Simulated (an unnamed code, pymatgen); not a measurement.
**An unknown phase: cell and symmetry from its lines**

A single-phase powder gives the lines below with neutrons of λ = 2.52 Å. It contains Bi, Hf and Mn.

The pattern is calculated, not measured: kinematic powder neutron diffraction, constant wavelength, bound coherent scattering lengths of natural elements, Lorentz factor 1/(sin² θ cos θ), nuclear scattering alone (pymatgen; no thermal factor). Listed are lines of intensity 0.1 or more between 0° and 80°.

```
2θ (°)      I
16.545   22.5
33.448   10.7
35.840   23.3
39.713   41.1
49.831   64.7
51.144   17.6
51.587   62.6
54.555   47.0
62.890   51.1
64.022  100.0
70.272    0.2
75.600   11.4
75.958   64.9
78.391    6.0
```

Q: What are the crystal system, the lattice parameters and the possible space groups?

A cell with tetragonal axes accounts for every line: 1/d² = (h² + k²)/a² + l²/c². Least squares over the listed lines gives 1/a² = 0.059631 and 1/c² = 0.013040 Å⁻².

```
2θ (°)  1/d² obs  hkl  1/d² calc
16.545   0.01304  001    0.01304
33.448   0.05216  002    0.05216
35.840   0.05963  100    0.05963
39.713   0.07267  101    0.07267
49.831   0.11179  102    0.11179
51.144   0.11736  003    0.11736
51.587   0.11926  110    0.11926
54.555   0.13230  111    0.13230
62.890   0.17142  112    0.17142
64.022   0.17699  103    0.17699
70.272   0.20863  004    0.20863
75.600   0.23662  113    0.23662
75.958   0.23853  200    0.23852
78.391   0.25156  201    0.25156
```

Cell: a = 4.0951 Å, c = 8.7573 Å; volume 146.9 Å³.

In the true structure no condition holds for general hkl: the lattice is primitive. The space group sets no further condition on zones or rows. Absences alone leave P4, P-4, P4/m, P422, P4mm, P-42m, P-4m2 and P4/mmm; intensities must choose among them.

The lines alone don't give the cell's content. In the model, 1 formula unit of Hf2MnBi3 fills the cell, 24.5 Å³ a site, density 11.75 g/cm³.

The pattern was computed from this structure, Hf₂MnBi₃, P-4m2 (no. 115):

```csv
site,atom,x,y,z
1a,Bi,0,0,0
2g,Bi,0,1/2,0.6276
2g,Hf,0,1/2,0.2610
1b,Mn,1/2,1/2,0
```

A made-up structure: cell and coordinates come from a PBE relaxation of a made-up starting structure.

What the underlying runs cost (Hf2MnBi3), all on 4 threads of Arm Neoverse V2, shared host:

| program | run | level | atoms | k-mesh | cutoff | wall time |
| --- | --- | --- | --- | --- | --- | --- |
| pymatgen | neutron powder pattern | – | – | – | – | 1.2 s |
| unnamed code | cell relaxation | PBE, spin-polarised | 6 | 7×7×3 | 420 eV | 67 s |

[Logs are printed without paths, hosts, clocks, repeated set-up lines and the standing remarks that a program may print on its own settings, such as how far it seeks lower states.]

[A formula made up here can match a known compound.]
